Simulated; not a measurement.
# Amorphous HfO2: valence band and core levels, part 4 of 7

How wide do site differences make the core lines of amorphous HfO2? Spin–orbit coupling is left out of the bands throughout.

DFT, PBE, plane-wave PAW, scalar-relativistic; PAW set soft_1.

So far, gap on the k-mesh (eV): step 4 (dynamics at 1925 K) 2.84.

**5. Dynamics at 300 K**

A short run with the thermostat set to 300 K, starting from rest and too brief to equilibrate, lets it settle further; the cutoff and mesh are cut down, since only a plausible structure is wanted.

The input, input.yaml:

```yaml
crystal:
  lattice:
    - [8.3517684792, 0.0, 0.0]
    - [0.0, 8.3517684792, 0.0]
    - [0.0, 0.0, 8.3517684792]
  atoms:
    - { symbol: Hf, position: [0.4645118826, 0.4693348258, 0.4394930567] }
    - { symbol: Hf, position: [0.464288129, 0.9902170196, 0.4857624069] }
    - { symbol: Hf, position: [0.8802353747, 0.5348221157, 0.8334230285] }
    - { symbol: Hf, position: [0.789520627, 1.0016507699, 0.8640701025] }
    - { symbol: Hf, position: [0.7676916827, 0.7505293035, 0.5395503281] }
    - { symbol: Hf, position: [0.419004257, 0.8333120866, 0.0982760253] }
    - { symbol: Hf, position: [1.1077148306, 0.4395972596, 0.5326365371] }
    - { symbol: Hf, position: [0.1994649621, 0.8158593394, 0.7388835609] }
    - { symbol: Hf, position: [0.1816659719, 0.5099932195, 0.1270637259] }
    - { symbol: Hf, position: [0.4519008783, 0.4959620809, 0.8196221915] }
    - { symbol: Hf, position: [0.8601381078, 0.3150079452, 1.1776180489] }
    - { symbol: Hf, position: [0.7741723803, 0.2256890435, 0.5419929346] }
    - { symbol: Hf, position: [0.0679689489, 0.9151628655, 0.2606387005] }
    - { symbol: Hf, position: [0.1836252569, 0.1909639258, 0.8581743702] }
    - { symbol: O, position: [0.2692174009, 0.3705002555, 0.3795624223] }
    - { symbol: O, position: [0.7480230013, 1.2026119684, 0.8008425206] }
    - { symbol: O, position: [0.1071004832, 0.6019690064, 0.8465987859] }
    - { symbol: O, position: [0.8169412722, 0.7571812244, 0.7978217452] }
    - { symbol: O, position: [0.3832155868, 0.6081367594, 0.2141215638] }
    - { symbol: O, position: [0.0759720671, 0.7254390385, 0.1220568484] }
    - { symbol: O, position: [0.9091428551, 0.1478512093, 0.3420278651] }
    - { symbol: O, position: [0.2593157256, 0.6602187333, 0.5515753275] }
    - { symbol: O, position: [0.6844210501, 0.9786430996, 0.5504106503] }
    - { symbol: O, position: [0.9558509514, 1.057873312, 0.0429423378] }
    - { symbol: O, position: [1.0366210068, 0.3629385197, 0.0106520418] }
    - { symbol: O, position: [0.599501275, 0.4980102132, 0.6536854323] }
    - { symbol: O, position: [0.3096771618, 0.3638681271, -0.0276956151] }
    - { symbol: O, position: [0.7091458663, 0.4848459181, 0.9782474211] }
    - { symbol: O, position: [0.5415996424, 0.7126057789, 0.4212175281] }
    - { symbol: O, position: [0.4323957754, 0.7475999868, 0.8451604845] }
    - { symbol: O, position: [1.2422953834, 0.9845458557, -0.0007313487] }
    - { symbol: O, position: [-0.10579456, 0.5347513347, 0.5857769412] }
    - { symbol: O, position: [0.3470746805, 1.0258461701, 0.6841361359] }
    - { symbol: O, position: [0.5950069059, 0.9590176447, 0.0574671733] }
    - { symbol: O, position: [0.3058440597, -0.0777521315, 0.3219070667] }
    - { symbol: O, position: [0.7193109979, 0.4056741294, 0.3670812523] }
    - { symbol: O, position: [-0.0918018846, 0.8073391838, 0.3749464517] }
    - { symbol: O, position: [-0.002267187, 0.472830518, 0.2990852741] }
    - { symbol: O, position: [0.3162864398, 1.3738663137, 0.6523475078] }
    - { symbol: O, position: [0.546957589, 0.2152333873, 0.4809982425] }
    - { symbol: O, position: [0.9889292581, 0.9452890282, 0.6998353591] }
    - { symbol: O, position: [1.0020935902, 0.2641173475, 0.6779021403] }
kpoints:
  mp_grid: { grid: [1, 1, 1] }
scf:
  occupations: { method: fermi_dirac, width: 0.1 }
  n_extra_bands: 27
hamiltonian:
  xc: pbe
  pseudopotentials: { kind: paw, paw: { folder: soft_1 } }
output:
  forces: true
basis:
  ecutwfc: 320
md:
  timestep: 1.5
  n_steps: 264
  ensemble: nvt_langevin
  temperature: 300
  seed: 2
```

On the command line:

```bash
$ dft run input.yaml --threads 8 --pin off --max-ram 23552MiB --backend cpu --events-out ev --progress --plain --runs-dir out
```

Numbers of over 12 decimals in the logs are rounded to 6 here.

What it wrote:

```text
[...]
Crystal: 42 atoms, lattice volume = 582.553 Å³
Basis set: ecut = 320 eV, 7521 PW (Γ), exchange–correlation on 100×100×100 points (8 copies of the dense FFT grid, shifted against one another)
Bands: 293, of which v1, the nominal top of the filled ones, is band 266 counted from 1 (265 counted from 0)
Symmetry: 1 space group operations
k-points: 1
[...]
SCF iter   1: F=—  HF=-236062.725254 eV  |F-HF|=—  |Δ(HF+E_count)|=         —  Δρ=9.23e-2  dr2=4.90e1  ethr=3.10e-3  ⟨swp⟩=4.0  Hψ=958  notcnv=0
[...]
SCF iter  16: F=-236048.134779 eV  HF=-236048.134779 eV  |F-HF|=1.17e-8  |Δ(HF+E_count)|=   8.50e-9  Δρ=1.05e-6  dr2=8.41e-9  ethr=7.89e-12  ⟨swp⟩=3.0  Hψ=1027  notcnv=0
SCF 1 converged in 16 iterations: F = -236048.134779 eV  dr2 = 8.41e-9
[...]
md step     0: t =     0.00 fs  T =     0.0 K  F+E_penalty+E_count = -236048.13477911 eV  E_kin = 0.000000 eV  (16 SCF iters)
[...]
SCF iter   7: F=-236048.297282 eV  HF=-236048.297282 eV  |F-HF|=1.75e-9  |Δ(HF+E_count)|=   2.63e-8  Δρ=1.89e-6  dr2=2.60e-8  ethr=7.89e-12  ⟨swp⟩=4.0  Hψ=899  notcnv=0
SCF 2 converged in 7 iterations: F = -236048.297282 eV  dr2 = 2.60e-8
md step     1: t =     1.50 fs  T =    42.3 K  F+E_penalty+E_count = -236048.29728246 eV  E_kin = 0.229817 eV  (7 SCF iters)
[...]
SCF iter   8: F=-236048.749466 eV  HF=-236048.749466 eV  |F-HF|=1.59e-8  |Δ(HF+E_count)|=   9.43e-9  Δρ=2.03e-6  dr2=3.08e-8  ethr=7.89e-12  ⟨swp⟩=3.0  Hψ=1062  notcnv=0
SCF 3 converged in 8 iterations: F = -236048.749466 eV  dr2 = 3.08e-8
md step     2: t =     3.00 fs  T =   137.6 K  F+E_penalty+E_count = -236048.74946554 eV  E_kin = 0.746821 eV  (8 SCF iters)
[... from here on, the SCF cycles and remarks between the steps are left out ...]
md step     3: t =     4.50 fs  T =   259.9 K  F+E_penalty+E_count = -236049.40560625 eV  E_kin = 1.411052 eV  (9 SCF iters)
md step     4: t =     6.00 fs  T =   392.2 K  F+E_penalty+E_count = -236050.17028761 eV  E_kin = 2.129121 eV  (9 SCF iters)
md step     5: t =     7.50 fs  T =   519.9 K  F+E_penalty+E_count = -236050.95481942 eV  E_kin = 2.822591 eV  (7 SCF iters)
md step     6: t =     9.00 fs  T =   639.2 K  F+E_penalty+E_count = -236051.68579533 eV  E_kin = 3.470255 eV  (7 SCF iters)
md step     7: t =    10.50 fs  T =   754.3 K  F+E_penalty+E_count = -236052.31781825 eV  E_kin = 4.094911 eV  (6 SCF iters)
md step     8: t =    12.00 fs  T =   823.5 K  F+E_penalty+E_count = -236052.81802924 eV  E_kin = 4.470528 eV  (7 SCF iters)
md step     9: t =    13.50 fs  T =   890.8 K  F+E_penalty+E_count = -236053.17401988 eV  E_kin = 4.836129 eV  (6 SCF iters)
md step    10: t =    15.00 fs  T =   917.8 K  F+E_penalty+E_count = -236053.39384830 eV  E_kin = 4.982410 eV  (9 SCF iters)
md step    11: t =    16.50 fs  T =   923.9 K  F+E_penalty+E_count = -236053.49281570 eV  E_kin = 5.015869 eV  (6 SCF iters)
md step    12: t =    18.00 fs  T =   889.7 K  F+E_penalty+E_count = -236053.49787983 eV  E_kin = 4.829868 eV  (6 SCF iters)
md step    13: t =    19.50 fs  T =   865.8 K  F+E_penalty+E_count = -236053.44686151 eV  E_kin = 4.700399 eV  (6 SCF iters)
md step    14: t =    21.00 fs  T =   841.2 K  F+E_penalty+E_count = -236053.36134320 eV  E_kin = 4.567049 eV  (6 SCF iters)
md step    15: t =    22.50 fs  T =   801.3 K  F+E_penalty+E_count = -236053.27166850 eV  E_kin = 4.350171 eV  (6 SCF iters)
md step    16: t =    24.00 fs  T =   769.3 K  F+E_penalty+E_count = -236053.20486991 eV  E_kin = 4.176677 eV  (6 SCF iters)
md step    17: t =    25.50 fs  T =   763.9 K  F+E_penalty+E_count = -236053.17490773 eV  E_kin = 4.147199 eV  (6 SCF iters)
md step    18: t =    27.00 fs  T =   755.9 K  F+E_penalty+E_count = -236053.17998165 eV  E_kin = 4.103702 eV  (6 SCF iters)
md step    19: t =    28.50 fs  T =   754.9 K  F+E_penalty+E_count = -236053.21064959 eV  E_kin = 4.098557 eV  (6 SCF iters)
md step    20: t =    30.00 fs  T =   750.7 K  F+E_penalty+E_count = -236053.26084476 eV  E_kin = 4.075559 eV  (9 SCF iters)
md step    21: t =    31.50 fs  T =   774.8 K  F+E_penalty+E_count = -236053.32480371 eV  E_kin = 4.206227 eV  (6 SCF iters)
md step    22: t =    33.00 fs  T =   781.7 K  F+E_penalty+E_count = -236053.40378395 eV  E_kin = 4.243998 eV  (6 SCF iters)
md step    23: t =    34.50 fs  T =   780.4 K  F+E_penalty+E_count = -236053.50734557 eV  E_kin = 4.236947 eV  (7 SCF iters)
md step    24: t =    36.00 fs  T =   807.4 K  F+E_penalty+E_count = -236053.63819770 eV  E_kin = 4.383535 eV  (6 SCF iters)
md step    25: t =    37.50 fs  T =   791.2 K  F+E_penalty+E_count = -236053.78381646 eV  E_kin = 4.295151 eV  (6 SCF iters)
md step    26: t =    39.00 fs  T =   776.3 K  F+E_penalty+E_count = -236053.95188199 eV  E_kin = 4.214641 eV  (6 SCF iters)
md step    27: t =    40.50 fs  T =   786.4 K  F+E_penalty+E_count = -236054.14339011 eV  E_kin = 4.269033 eV  (6 SCF iters)
md step    28: t =    42.00 fs  T =   802.6 K  F+E_penalty+E_count = -236054.34491965 eV  E_kin = 4.357522 eV  (6 SCF iters)
md step    29: t =    43.50 fs  T =   809.0 K  F+E_penalty+E_count = -236054.54977312 eV  E_kin = 4.392045 eV  (6 SCF iters)
md step    30: t =    45.00 fs  T =   815.0 K  F+E_penalty+E_count = -236054.74966786 eV  E_kin = 4.424625 eV  (9 SCF iters)
md step    31: t =    46.50 fs  T =   852.2 K  F+E_penalty+E_count = -236054.93894339 eV  E_kin = 4.626354 eV  (6 SCF iters)
md step    32: t =    48.00 fs  T =   869.6 K  F+E_penalty+E_count = -236055.11241831 eV  E_kin = 4.720939 eV  (6 SCF iters)
md step    33: t =    49.50 fs  T =   898.1 K  F+E_penalty+E_count = -236055.25324888 eV  E_kin = 4.875851 eV  (6 SCF iters)
md step    34: t =    51.00 fs  T =   901.9 K  F+E_penalty+E_count = -236055.36176531 eV  E_kin = 4.896200 eV  (6 SCF iters)
md step    35: t =    52.50 fs  T =   874.2 K  F+E_penalty+E_count = -236055.44701144 eV  E_kin = 4.746137 eV  (6 SCF iters)
md step    36: t =    54.00 fs  T =   890.4 K  F+E_penalty+E_count = -236055.50539788 eV  E_kin = 4.834075 eV  (6 SCF iters)
md step    37: t =    55.50 fs  T =   878.1 K  F+E_penalty+E_count = -236055.53551047 eV  E_kin = 4.766981 eV  (6 SCF iters)
md step    38: t =    57.00 fs  T =   871.6 K  F+E_penalty+E_count = -236055.54687162 eV  E_kin = 4.731923 eV  (6 SCF iters)
md step    39: t =    58.50 fs  T =   851.5 K  F+E_penalty+E_count = -236055.54200592 eV  E_kin = 4.622910 eV  (6 SCF iters)
[...]
md step    68: t =   102.00 fs  T =   506.0 K  F+E_penalty+E_count = -236055.10198427 eV  E_kin = 2.746982 eV  (6 SCF iters)
md step    69: t =   103.50 fs  T =   515.6 K  F+E_penalty+E_count = -236055.23995307 eV  E_kin = 2.798969 eV  (7 SCF iters)
md step    70: t =   105.00 fs  T =   516.9 K  F+E_penalty+E_count = -236055.39211990 eV  E_kin = 2.805956 eV  (9 SCF iters)
md step    71: t =   106.50 fs  T =   550.7 K  F+E_penalty+E_count = -236055.55004276 eV  E_kin = 2.989536 eV  (6 SCF iters)
md step    72: t =   108.00 fs  T =   547.0 K  F+E_penalty+E_count = -236055.69980466 eV  E_kin = 2.969875 eV  (6 SCF iters)
md step    73: t =   109.50 fs  T =   581.6 K  F+E_penalty+E_count = -236055.83118503 eV  E_kin = 3.157693 eV  (6 SCF iters)
md step    74: t =   111.00 fs  T =   607.4 K  F+E_penalty+E_count = -236055.94125867 eV  E_kin = 3.297629 eV  (6 SCF iters)
md step    75: t =   112.50 fs  T =   586.2 K  F+E_penalty+E_count = -236056.02251656 eV  E_kin = 3.182550 eV  (6 SCF iters)
md step    76: t =   114.00 fs  T =   567.9 K  F+E_penalty+E_count = -236056.06777557 eV  E_kin = 3.083135 eV  (6 SCF iters)
md step    77: t =   115.50 fs  T =   579.6 K  F+E_penalty+E_count = -236056.09479865 eV  E_kin = 3.146804 eV  (6 SCF iters)
md step    78: t =   117.00 fs  T =   587.7 K  F+E_penalty+E_count = -236056.11828473 eV  E_kin = 3.190557 eV  (6 SCF iters)
SCF iter   1: F=—  HF=-236056.145460 eV  |F-HF|=—  |Δ(HF+E_count)|=         —  Δρ=1.70e-4  dr2=1.02e-4  ethr=2.71e-7  ⟨swp⟩=3.0  Hψ=729  notcnv=0  defer=11
[...]
SCF iter   6: F=-236056.145149 eV  HF=-236056.145149 eV  |F-HF|=2.30e-9  |Δ(HF+E_count)|=   1.02e-8  Δρ=1.84e-6  dr2=2.22e-8  ethr=7.89e-12  ⟨swp⟩=4.0  Hψ=1017  notcnv=0
SCF 80 converged in 6 iterations: F = -236056.145149 eV  dr2 = 2.22e-8
md step    79: t =   118.50 fs  T =   605.7 K  F+E_penalty+E_count = -236056.14514896 eV  E_kin = 3.288129 eV  (6 SCF iters)
[...]
SCF iter   4: F=—  HF=-236056.192399 eV  |F-HF|=—  |Δ(HF+E_count)|=   1.4
```

It took 7.9 min on 8 threads of Arm Neoverse V1, shared host; peak memory 0.71 GiB; 55 min of CPU time.

Rows from the run:

| time (fs) | T (K) | potential (meV/atom) |
| --- | --- | --- |
| 0.0 | 0 | 0.0 |
| 27.0 | 756 | -120.1 |
| 52.5 | 874 | -174.1 |
| 79.5 | 680 | -175.9 |
| 105.0 | 517 | -172.8 |
| 132.0 | 563 | -200.3 |
| 159.0 | 417 | -204.1 |
| 184.5 | 479 | -217.2 |
| 211.5 | 318 | -203.7 |
| 237.0 | 412 | -216.7 |
| 264.0 | 368 | -213.5 |
| 291.0 | 399 | -222.4 |
| 316.5 | 350 | -219.7 |
| 343.5 | 323 | -220.1 |
| 369.0 | 297 | -222.7 |
| 396.0 | 313 | -223.1 |

Mean square displacement at the end: Hf 0.13 Å², O 0.20 Å².

From the last frames. The pair distribution g(r) by r; read off at these points:

| r (Å) | O–O | O–Hf | Hf–Hf |
| --- | --- | --- | --- |
| 0.04 | 0 | 0 | 0 |
| 0.33 | 0 | 0 | 0 |
| 0.62 | 0 | 0 | 0 |
| 0.84 | 0 | 0 | 0 |
| 1.13 | 0 | 0 | 0 |
| 1.43 | 0 | 0 | 0 |
| 1.72 | 0 | 0 | 0 |
| 1.94 | 0 | 2.43 | 0 |
| 2.23 | 0 | 3.62 | 0 |
| 2.52 | 1.46 | 0.827 | 0 |
| 2.59 | 2.25 | 0.150 | 0 |
| 2.74 | 2.88 | 0.458 | 0 |
| 2.81 | 2.04 | 0.0511 | 0 |
| 2.96 | 2.31 | 0.162 | 0 |
| 3.03 | 1.08 | 0 | 0 |
| 3.11 | 2.18 | 0 | 0 |
| 3.33 | 0.842 | 0.457 | 2.93 |
| 3.62 | 0.340 | 0.572 | 2.35 |
| 3.69 | 1.28 | 0.446 | 1.07 |
| 3.91 | 1.10 | 0.688 | 0.847 |
| 4.13 | 0.748 | 1.42 | 1.80 |
| 4.42 | 0.538 | 1.97 | 0.331 |
| 4.71 | 0.719 | 1.55 | 0.291 |
| 5.01 | 1.09 | 0.904 | 1.42 |
| 5.23 | 1.03 | 0.941 | 0.652 |
| 5.52 | 0.977 | 0.758 | 0.638 |
| 5.81 | 0.863 | 0.569 | 1.08 |

Beyond half the shortest lattice vector, 4.2 Å, g(r) counts periodic images.

This step gave:

```
free energy       : -236057.5052 eV
gap by band count : 3.726 eV
```

[end of part 4 of 7]

[Logs are printed without paths, hosts, clocks, repeated set-up lines and the standing remarks that a program may print on its own settings, such as how far it seeks lower states.]

[Hosts, paths, dates, database ids (printed as entryN), source tags and the programs' standing remarks are cut or masked in the printed files.]

[Maps of the electrostatic potential energy from the program leave out the sawtooth potential of an applied field or a dipole correction, so their vacuum need not be flat; work functions include it.]
